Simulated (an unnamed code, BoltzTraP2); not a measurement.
# Carriers in LiTlF2 (invented, alpha-NaFeO2 type), part 2 of 4

How do electrons and holes move in LiTlF2 (invented, alpha-NaFeO2 type)? Find the band edges, their curvature and the transport coefficients against doping.

unnamed code; DFT PBEsol, scalar-relativistic, plane waves, PAW.

So far, gap on the ground-state mesh (eV): step 2 (a first look on a coarse mesh) 1.36; step 3 (relaxing cell and atoms) 1.52. The relaxed cell has a = 3.262, c = 17.930 Å (conventional setting).

## 4. Relaxing the structure

Gaps and masses hang on the geometry, which is therefore relaxed at this level first.

Contents of input.yaml:

```yaml
crystal:
  lattice:
    - [1.6311607772, 0.9417511138, 5.9767595064]
    - [-1.6311607772, 0.9417511138, 5.9767595064]
    - [0.0, -1.8835022276, 5.9767595064]
  atoms:
    - { symbol: Li, position: [1.0, 0.0, 0.0] }
    - { symbol: Tl, position: [0.5, 0.5, 0.5] }
    - { symbol: F, position: [0.2745330335, 0.2745330335, 0.2745330335] }
    - { symbol: F, position: [0.7254669665, 0.7254669665, 0.7254669665] }
kpoints:
  mp_grid: { grid: [12, 12, 12] }
hamiltonian:
  xc: pbesol
scf:
  occupations: { method: gaussian, width: 0.02 }
output:
  forces: true
  stress: true
  eigenvalues: true
  write_density: true
  write_potential: true
  elf: true
  volumetric_format: npy
relax:
  adjacent_minimum: "off"
  f_tol: 0.005
  max_steps: 80
  cell: { stress_tol: 0.05 }
```

Command:

```
$ dft run input.yaml --threads 2 --pin off --max-ram 5120MiB --backend cpu --events-out ev --progress --plain --runs-dir out
```

Numbers of over 12 decimals in the logs are rounded to 6 here.

The log of the run:

```text
[...]
Crystal: 4 atoms, lattice volume = 55.087 Å³
Basis set: ecut = 420 eV, 1093 PW (Γ), FFT grids on a1−a2, a2, −a2+a3, exchange–correlation on 48×90×48 points (8 copies of the dense FFT grid, shifted against one another)
Bands: 19, of which v1, the nominal top of the filled ones, is band 15 counted from 1 (14 counted from 0)
Symmetry: 12 space group operations
[...]
k-points: 189 of 1728
[...]
SCF iter   1: F=—  HF=-13102.607515 eV  |F-HF|=—  |Δ(HF+E_count)|=         —  Δρ=1.30e-2  dr2=6.18e-2  ethr=1.77e-3  ⟨swp⟩=6.3  Hψ=16723  notcnv=0
[...]
SCF iter   6: F=-13102.590961 eV  HF=-13102.590961 eV  |F-HF|=2.76e-10  |Δ(HF+E_count)|=   6.64e-9  Δρ=1.85e-6  dr2=1.14e-9  ethr=1.16e-10  ⟨swp⟩=5.0  Hψ=20412  notcnv=0
SCF 1 converged in 6 iterations: F = -13102.590961 eV  dr2 = 1.14e-9
[...]
relax step   1: F+E_penalty+E_count = -13102.59096085 eV  Δ(F+E_penalty+E_count) = +0.000e0 eV  max|allowed force component| = 7.448e-3 eV/Å  Δτ_max = 0.0000 Å  P = -0.014 GPa  Ω = 55.087 Å³  (6 SCF iters, dr2 threshold 1.00e-7 eV, accepted)
Crystal: 4 atoms, lattice volume = 55.111 Å³
Basis set: ecut = 420 eV, 1095 PW (Γ), FFT grids on a1−a2, a2, −a2+a3, exchange–correlation on 48×90×48 points (8 copies of the dense FFT grid, shifted against one another)
[...]
SCF iter   6: F=-13102.591499 eV  HF=-13102.591499 eV  |F-HF|=3.64e-12  |Δ(HF+E_count)|=  9.09e-12  Δρ=2.03e-7  dr2=1.73e-11  ethr=3.69e-12  ⟨swp⟩=4.7  Hψ=17534  notcnv=0
SCF 2 converged in 6 iterations: F = -13102.591499 eV  dr2 = 1.73e-11
relax step   2: F+E_penalty+E_count = -13102.59149934 eV  Δ(F+E_penalty+E_count) = -5.385e-4 eV  max|allowed force component| = 9.910e-3 eV/Å  Δτ_max = 0.0002 Å  P = -0.182 GPa  Ω = 55.111 Å³  energy of the carried Pulay correction = -7.440e-5 eV  (6 SCF iters, dr2 threshold 4.00e-7 eV, accepted)
Crystal: 4 atoms, lattice volume = 54.964 Å³
[...]
SCF iter   6: F=-13102.592034 eV  HF=-13102.592034 eV  |F-HF|=1.82e-11  |Δ(HF+E_count)|=  5.46e-11  Δρ=2.19e-7  dr2=1.97e-11  ethr=1.00e-12  ⟨swp⟩=3.7  Hψ=17053  notcnv=0
SCF 3 converged in 6 iterations: F = -13102.592034 eV  dr2 = 1.97e-11
relax step   3: F+E_penalty+E_count = -13102.59203390 eV  Δ(F+E_penalty+E_count) = -5.346e-4 eV  max|allowed force component| = 1.016e-2 eV/Å  Δτ_max = 0.0017 Å  P = +0.011 GPa  Ω = 54.964 Å³  energy of the carried Pulay correction = +3.811e-4 eV  (6 SCF iters, dr2 threshold 1.46e-7 eV, accepted)
[...]
relax step   4: F+E_penalty+E_count = -13102.59207638 eV  Δ(F+E_penalty+E_count) = -4.247e-5 eV  max|allowed force component| = 1.422e-4 eV/Å  Δτ_max = 0.0015 Å  P = +0.000 GPa  Ω = 54.955 Å³  energy of the carried Pulay correction = +4.089e-4 eV  (6 SCF iters, accepted)
[...]
SCF iter   6: F=-13102.591776 eV  HF=-13102.591776 eV  |F-HF|=7.28e-12  |Δ(HF+E_count)|=  3.64e-12  Δρ=9.04e-9  dr2=2.24e-14  ethr=1.00e-12  ⟨swp⟩=3.0  Hψ=13143  notcnv=0
SCF 5 converged in 6 iterations: F = -13102.591776 eV  dr2 = 2.24e-14
relax step   5: F+E_penalty+E_count = -13102.59177643 eV  Δ(F+E_penalty+E_count) = +2.999e-4 eV  max|allowed force component| = 1.491e-4 eV/Å  Δτ_max = 0.0000 Å  P = -0.011 GPa  Ω = 54.955 Å³  stress off target by 4.29e-2 GPa  SCF on the basis re-selected at this cell (its energy is not comparable with the rows above)  (6 SCF iters)
[...]
SCF converged after 6 iterations
Free energy (F): -13102.591776 eV
[...]
Internal energy: -13102.591776 eV  (E = F + TS)
E sigma→0 (E₀):  -13102.591776 eV
Fermi energy:    6.099779 eV
[...]
--- Forces (eV/Å), atoms counted from 1 ---
  atom   1  Li     0.00000000     0.00000000    -0.00000000
  atom   2  Tl     0.00000000     0.00000000     0.00000000
  atom   3  F      0.00000000     0.00000000    -0.00014913
  atom   4  F      0.00000000    -0.00000000     0.00014913
  max |Σ_I F_I| component: 2.71e-20 eV/Å
--- Stress (GPa, compression-positive) ---
       -0.038349      -0.000000      -0.000000
       -0.000000      -0.038349       0.000000
       -0.000000       0.000000       0.042895
  P = ⅓ Tr σ = -0.0113 GPa (-0.113 kbar)
--- Band table (eV; the first three rows and the last of 189) ---
  k-point 0: bands = [... 11 lower, 3.3807, 3.4546, 3.4994, 3.4994, 9.6617, 13.9371, 18.0844, 18.1571]
  k-point 1: bands = [... 11 lower, 3.3400, 3.4064, 3.5026, 3.8185, 9.8269, 14.0609, 17.0066, 17.8786]
  k-point 2: bands = [... 11 lower, 3.2506, 3.4375, 3.4888, 4.1357, 10.2773, 14.4124, 14.6456, 17.1126]
  k-point 188: bands = [... 11 lower, 3.2964, 3.5824, 3.5824, 4.7142, 8.8425, 14.7054, 17.0384, 18.5769]
--- Relaxed structure (4 steps of the walk, 4 accepted, 1 SCFs on fresh bases) ---
[...]
cell:  # Å, volume = 54.9552 Å³
    - [1.624742, 0.938045, 6.009651]
    - [-1.624742, 0.938045, 6.009651]
    - [0, -1.876091, 6.009651]
  atoms:
    - { symbol: Li, position: [1.0, 1.1102230246251565e-16, 0.0] }
    - { symbol: Tl, position: [0.500000, 0.500000, 0.500000] }
    - { symbol: F, position: [0.274515, 0.274515, 0.274515] }
    - { symbol: F, position: [0.725485, 0.725485, 0.725485] }
```

Run time: 30 s. Hardware: 2 threads of Intel Xeon Platinum 8259CL at 2.50GHz (Skylake/Cascade Lake), shared host; peak memory 0.55 GiB.

The steps of the relaxation:

```csv
step,energy less that of the first step (eV),largest force component (eV/Å),pressure (GPa),volume (Å³)
1,0.0000,0.0074,-0.01,55.09
2,-0.0005,0.0099,-0.18,55.11
3,-0.0011,0.0102,0.01,54.96
4,-0.0011,0.0001,0.00,54.96
5*,-0.0008,0.0001,-0.01,54.96
```

Relaxation steps marked * repeat the geometry before them on a plane-wave basis chosen anew for their cell, so energy and pressure can jump there.

Forces are held to the 12 operations that the run works with; a distortion that breaks them can't arise in this run.

```csv
"conventional cell, symmetrised",before,after,change
a (Å),3.262,3.249,-0.4 %
b (Å),3.262,3.249,-0.4 %
c (Å),17.930,18.029,+0.6 %
volume (Å³/atom),13.77,13.74,-0.2 %
```

Final coordinates:

```xyz
4
Lattice="1.6247 0.9380 6.0097 -1.6247 0.9380 6.0097 0.0000 -1.8761 6.0097" Properties=species:S:1:pos:R:3 pbc="T T T"
Li    1.6247    0.9380    6.0097
Tl    0.0000    0.0000    9.0145
F     0.0000    0.0000    4.9492
F     0.0000    0.0000   13.0797
```

Numbers from this step:

- free energy: -13102.5918 eV
- pressure: -0.01127 GPa
- volume per atom: 13.74 Å³
- VBM k: 0, 0.25, -0.3333
- gap on the ground-state mesh: 1.444 eV
- direct gap on the ground-state mesh: 1.996 eV

Valence density in the ac plane of the conventional cell at fractional y = 0.000, with atoms of Li and Tl and F within 0.2 Å of it. It is the smooth field of the valence electrons, not physical close to the nuclei.

Ten steps, logarithmic in the rise over the least value, from '0' (0 e/Å³) to '9' (11 e/Å³), each cell a mean:
```
65300111110146
00001222211000
00001122211000
00122344332110
11112333332111
65421111111345
99742100013589
55321000001245
00000111110000
00001222211000
44321111112234
88754211134678
87653211124577
33211111111223
00001222211000
00000111100000
76531000012357
99742100013579
43221111111234
11122344332111
00112333332110
00001112111000
00001222211000
87400111100157
```
Columns run along a (3.2 Å), rows up along c (18.0 Å), edges of the conventional cell, whose origin can differ from the input's. Atoms in or near the plane, at fractional coordinates: Li at (0.00, 0.00), Tl at (0.00, 0.50), F at (0.00, 0.27), F at (0.00, 0.73).

Electrostatic potential energy in the ac plane of the conventional cell at fractional y = 0.000, with atoms of Li and Tl and F within 0.2 Å of it. With pseudopotentials it is smooth inside the atoms' cores, unlike the true potential.

Ten even steps from '_' (-35 eV) to '@' (11 eV), each cell a mean:
```
==++##%%@@@@@@@@@@@@@@%%**++
@@@@@@@@@@@@@@@@@@@@@@@@@@@@
@@@@@@@@@@@@@@@@@@@@@@@@@@@@
@@@@%%%%%%##**++**##%%%%@@@@
@@@@@@%%%%##****####%%%%@@@@
**##%%@@@@@@@@@@@@@@@@@@%%##
____--%%@@@@@@@@@@@@@@##..__
####@@@@@@@@@@@@@@@@@@@@%%##
@@@@@@@@@@@@@@@@@@@@@@@@@@@@
@@@@@@@@@@@@@@@@@@@@@@@@@@@@
++**##%%%%@@@@@@@@@@%%##****
______::**%%%%@@%%##++..____
____..--**%%@@@@%%%%++::____
####%%%%@@@@@@@@@@@@@@%%%%##
@@@@@@@@@@@@@@@@@@@@@@@@@@@@
@@@@@@@@@@@@@@@@@@@@@@@@@@@@
++++##@@@@@@@@@@@@@@@@@@##++
____--%%@@@@@@@@@@@@@@##::__
%%%%@@@@@@@@%%%%@@@@@@@@@@%%
@@@@@@%%%%##**++**##%%%%@@@@
@@@@@@%%%%##****####%%%%@@@@
@@@@@@@@@@@@@@@@@@@@@@@@@@@@
%%@@@@@@@@@@@@@@@@@@@@@@@@@@
::==**%%@@@@@@@@@@@@@@##++--
```
Columns run along a (3.2 Å; values clipped at the 3rd and 97th percentile), rows up along c (18.0 Å), edges of the conventional cell, whose origin can differ from the input's. Atoms in or near the plane, at fractional coordinates: Li at (0.00, 0.00), Tl at (0.00, 0.50), F at (0.00, 0.27), F at (0.00, 0.73).

ELF in the ac plane of the conventional cell at fractional y = 0.000, with atoms of Li and Tl and F within 0.2 Å of it. It is the smooth field of the valence electrons, not physical close to the nuclei.

Ten even steps from '0' (0.16 × 1e-1) to '9' (7.86 × 1e-1), each cell a mean:
```
76201233320036
00012455532000
00011111111000
01123444443211
11123444432211
77542111112467
79996200037998
87642000013577
00001233321000
00002466542000
44321111112234
11344321234421
12344211134432
33211122211223
00013567642000
11000122110011
89863100014788
89985200036998
55421122211345
01123444443210
01123344433210
00001112111000
00013456542100
98300122110159
```
Columns run along a (3.2 Å), rows up along c (18.0 Å), edges of the conventional cell, whose origin can differ from the input's. Atoms in or near the plane, at fractional coordinates: Li at (0.00, 0.00), Tl at (0.00, 0.50), F at (0.00, 0.27), F at (0.00, 0.73).

## 5. Tighter thresholds

The runs that follow take small differences, which need a base closer to rest than an ordinary relaxation gives.

Contents of input.yaml:

```yaml
crystal:
  lattice:
    - [1.6247421522, 0.938045319, 6.009651161]
    - [-1.6247421522, 0.938045319, 6.009651161]
    - [0.0, -1.8760906379, 6.009651161]
  atoms:
    - { symbol: Li, position: [1.0, 0.0, 0.0] }
    - { symbol: Tl, position: [0.5, 0.5, 0.5] }
    - { symbol: F, position: [0.2745153569, 0.2745153569, 0.2745153569] }
    - { symbol: F, position: [0.7254846431, 0.7254846431, 0.7254846431] }
kpoints:
  mp_grid: { grid: [12, 12, 12] }
hamiltonian:
  xc: pbesol
scf:
  occupations: { method: fixed }
output:
  forces: true
  stress: true
  eigenvalues: true
relax:
  adjacent_minimum: "off"
  f_tol: 0.001
  max_steps: 60
  cell: { stress_tol: 0.01 }
```

The log of the run:

```text
[...]
Crystal: 4 atoms, lattice volume = 54.955 Å³
Basis set: ecut = 420 eV, 1095 PW (Γ), FFT grids on a1−a3, a2−a3, a3, exchange–correlation on 48×48×90 points (8 copies of the dense FFT grid, shifted against one another)
Bands: 19, of which v1, the nominal top of the filled ones, is band 15 counted from 1 (14 counted from 0)
Symmetry: 12 space group operations
[...]
cell:  # Å, volume = 54.9316 Å³
    - [1.623847, 0.937528, 6.013700]
    - [-1.623847, 0.937528, 6.013700]
    - [0, -1.875057, 6.013700]
  atoms:
    - { symbol: Li, position: [1.0, 5.551115123125783e-17, 5.551115123125783e-17] }
    - { symbol: Tl, position: [0.500000, 0.500000, 0.500000] }
    - { symbol: F, position: [0.274508, 0.274508, 0.274508] }
    - { symbol: F, position: [0.725492, 0.725492, 0.725492] }
[key lines of the parts left out:]
SCF converged after 6 iterations
Free energy (F): -13102.591798 eV
Fermi energy:    5.381146 eV
P = ⅓ Tr σ = -0.0028 GPa (-0.028 kbar)
```

Elapsed: 26 s, on 2 threads; peak memory 0.53 GiB; 51 s of CPU time.

Relaxation path:

```csv
step,energy less that of the first step (eV),largest force component (eV/Å),pressure (GPa),volume (Å³)
1,0.0000,0.0001,-0.01,54.96
2,0.0000,0.0007,-0.01,54.94
3,-0.0001,0.0009,0.00,54.93
4,-0.0001,0.0002,0.00,54.93
5*,0.0000,0.0002,0.00,54.93
```

Relaxation steps marked * repeat the geometry before them on a plane-wave basis chosen anew for their cell, so energy and pressure can jump there.

Forces are held to the 12 operations that the run works with; a distortion that breaks them can't arise in this run.

```csv
"conventional cell, symmetrised",before,after,change
a (Å),3.249,3.248,-0.1 %
b (Å),3.249,3.248,-0.1 %
c (Å),18.029,18.041,+0.1 %
volume (Å³/atom),13.74,13.73,-0.0 %
```

Final coordinates:

```xyz
4
Lattice="1.6238 0.9375 6.0137 -1.6238 0.9375 6.0137 0.0000 -1.8751 6.0137" Properties=species:S:1:pos:R:3 pbc="T T T"
Li    1.6238    0.9375    6.0137
Tl    0.0000    0.0000    9.0206
F     0.0000    0.0000    4.9524
F     0.0000    0.0000   13.0887
```

This step gave:

- pressure: -0.002810 GPa
- volume per atom: 13.73 Å³
- gap on the ground-state mesh: 1.437 eV
- direct gap on the ground-state mesh: 1.989 eV

## 6. Band mesh and path

A mesh of 18×18×18 points at fixed density shows where the extrema lie and feeds the interpolation.

Contents of input.yaml:

```yaml
crystal:
  lattice:
    - [1.6238469423, 0.9375284693, 6.0137002556]
    - [-1.6238469423, 0.9375284693, 6.0137002556]
    - [0.0, -1.8750569385, 6.0137002556]
  atoms:
    - { symbol: Li, position: [1.0, 0.0, 0.0] }
    - { symbol: Tl, position: [0.5, 0.5, 0.5] }
    - { symbol: F, position: [0.274508195, 0.274508195, 0.274508195] }
    - { symbol: F, position: [0.725491805, 0.725491805, 0.725491805] }
kpoints:
  mp_grid: { grid: [12, 12, 12] }
  band_path:
    path:
      - [[0.0, 0.0, 0.0], [0.5, 0.5, 0.5], [0.81713038, 0.18286962, 0.5]]
      - [[0.5, -0.18286962, 0.18286962], [0.5, 0.0, 0.0], [0.0, 0.0, 0.0], [0.34143481, -0.34143481, 0.0]]
      - [[0.65856519, 0.0, 0.34143481], [0.5, 0.0, 0.5], [0.0, 0.0, 0.0]]
    npoints: 8
hamiltonian:
  xc: pbesol
scf:
  occupations: { method: gaussian, width: 0.01 }
  n_extra_bands: 10
output:
  eigenvalues: true
  boltztrap: { nscf_kmesh: [18, 18, 18] }
checkpoint:
  read: start.run
  write: ck
  compress: false
  write_wavefunctions: false
  write_every: 100000
```

The log of the run:

```text
Warning: checkpoint.read: basis.xc_grid differs: saved 2, current 1 (points along each axis for each point of the dense box; where the key is left out runs that use forces, runs that use the stress, dielectric runs by a finite field, finite-displacement phonons, runs of phonons.displacement_patterns under a GGA or a meta-GGA, phonons by method: dfpt, dielectric runs by the response, runs on support functions, runs on [...]
[...]
Crystal: 4 atoms, lattice volume = 54.932 Å³
Basis set: ecut = 420 eV, 1095 PW (Γ), FFT grids on a1−a3, a2−a3, a3
Bands: 25, of which v1, the nominal top of the filled ones, is band 15 counted from 1 (14 counted from 0)
Symmetry: 12 space group operations
[...]
k-points: 189 of 1728
[...]
SCF iter   1: F=—  HF=-13102.591864 eV  |F-HF|=—  |Δ(HF+E_count)|=         —  Δρ=2.24e-6  dr2=1.99e-9  ethr=8.48e-8  ⟨swp⟩=3.0  Hψ=37219  notcnv=0
eigensolver tolerance schedule: the retry pair's looser diagonalisation over-reported the residual by 12782.49 of it (diagonalisation noise at 0.54 of the residual, at the tolerance the schedule requests for it); recorded, not acted on — ethr = c·dr2/N_el stays at c = 1.0e-1
[...]
SCF iter   6: F=-13102.591864 eV  HF=-13102.591864 eV  |F-HF|=7.28e-12  |Δ(HF+E_count)|=  5.46e-12  Δρ=2.67e-9  dr2=1.27e-15  ethr=1.00e-12  ⟨swp⟩=1.0  Hψ=10206  notcnv=0
SCF 1 converged in 6 iterations: F = -13102.591864 eV  dr2 = 1.27e-15
[...]
NSCF: frozen V_eff on 59 k-points
[...]
SCF converged after 6 iterations
Free energy (F): -13102.591864 eV
[...]
Internal energy: -13102.591864 eV  (E = F + TS)
E sigma→0 (E₀):  -13102.591864 eV
Fermi energy:    6.099914 eV
[...]
--- Band table (eV; the first three rows and the last of 189) ---
  k-point 0: bands = [... 11 lower, 3.3876, 3.4574, 3.5058, 3.5058, 9.6658, 13.9411, 18.0774, 18.1793, ... 6 higher]
  k-point 1: bands = [... 11 lower, 3.3470, 3.4120, 3.5090, 3.8224, 9.8312, 14.0652, 17.0260, 17.8996, ... 6 higher]
  k-point 2: bands = [... 11 lower, 3.2574, 3.4416, 3.4951, 4.1386, 10.2820, 14.4179, 14.6596, 17.1304, ... 6 higher]
  k-point 188: bands = [... 11 lower, 3.3037, 3.5885, 3.5885, 4.7162, 8.8474, 14.7098, 17.0348, 18.5982, ... 6 higher]
```

Elapsed: 17 s, on 2 threads; peak memory 0.65 GiB.

Numbers from this step:

- free energy: -13102.5919 eV
- energy per atom: -3275.6480 eV

Electronic bands along the path, in eV, zero at the Fermi level of the run; v1 is the highest filled band, c1 the lowest empty one:

```csv
point,v4,v3,v2,v1,c1,c2
Γ,-2.71,-2.64,-2.59,-2.59,3.57,7.84
halfway,-2.76,-2.54,-2.54,-1.90,3.17,8.19
T,-2.80,-2.51,-2.51,-1.38,2.75,8.61
halfway,-3.07,-2.97,-2.68,-1.55,4.72,5.85
H2,-3.47,-2.96,-2.90,-0.83,2.60,3.20
jump to H0,-3.47,-2.96,-2.90,-0.83,2.60,3.20
halfway,-3.49,-3.04,-2.97,-0.75,1.64,5.40
L,-3.53,-3.12,-2.76,-0.90,1.14,6.93
halfway,-2.94,-2.67,-2.64,-1.68,4.80,6.08
Γ,-2.71,-2.64,-2.59,-2.59,3.57,7.84
halfway,-3.10,-2.83,-2.52,-1.54,5.30,5.32
S0,-3.41,-3.03,-2.88,-0.78,2.70,3.05
jump to S2,-3.41,-3.03,-2.88,-0.78,2.70,3.05
halfway,-3.24,-2.90,-2.64,-1.14,1.27,5.88
F,-3.29,-2.59,-2.57,-1.27,0.72,6.68
halfway,-3.01,-2.66,-2.58,-1.74,4.81,5.95
Γ,-2.71,-2.64,-2.59,-2.59,3.57,7.84
```

The electronic bands as a text plot (rows in eV, shown from -7.5 to 3.0 only; labels by their first letter):

```
    2.8 |  ++++        ++      ++              + +
    2.4 |             +                         + +      +
    1.9 |                +                         +
    1.5 |                 ++  +
    1.1 |                   ++                      ++  +
    0.6 |                                             ++
    0.2 |
   -0.3 |
   -0.7 |              *******                 ****
   -1.2 |             *       ***            **    *****
   -1.6 |  ***********           **       ***           *****
   -2.0 | *                        **    *                   **
   -2.5 |**********              ***************    *************
   -2.9 |************************************** ******    *******
   -3.4 |*       **************    ********* *************   ****
   -3.8 | **   *****   *************      ***** ****     *****
   -4.2 |   ***     **************           *******     *
   -4.7 |              *******                 **********
   -5.1 |             *       *                     *****
   -5.6 |           **         **            **          *
   -6.0 |          *             *
   -6.4 |         *                         *             *
   -6.9 |        *                **      **               ***
   -7.3 |********                   ******                    ***
         Γ   T        H|H    L         Γ         S|S   F        Γ
```

On this path the gap is indirect, 1.41 eV, with the valence top between H0 and L and the conduction bottom at F. The least direct gap is 1.99 eV.

(Part 2 of 4 ends here.)

[Launcher and loader lines and one remark on files are left out of these logs.]

[Logs are printed without paths, hosts, clocks, repeated set-up lines and the standing remarks that a program may print on its own settings, such as how far it seeks lower states.]

[Hosts, paths, dates, database ids (printed as entryN), source tags and the programs' standing remarks are cut or masked in the printed files.]
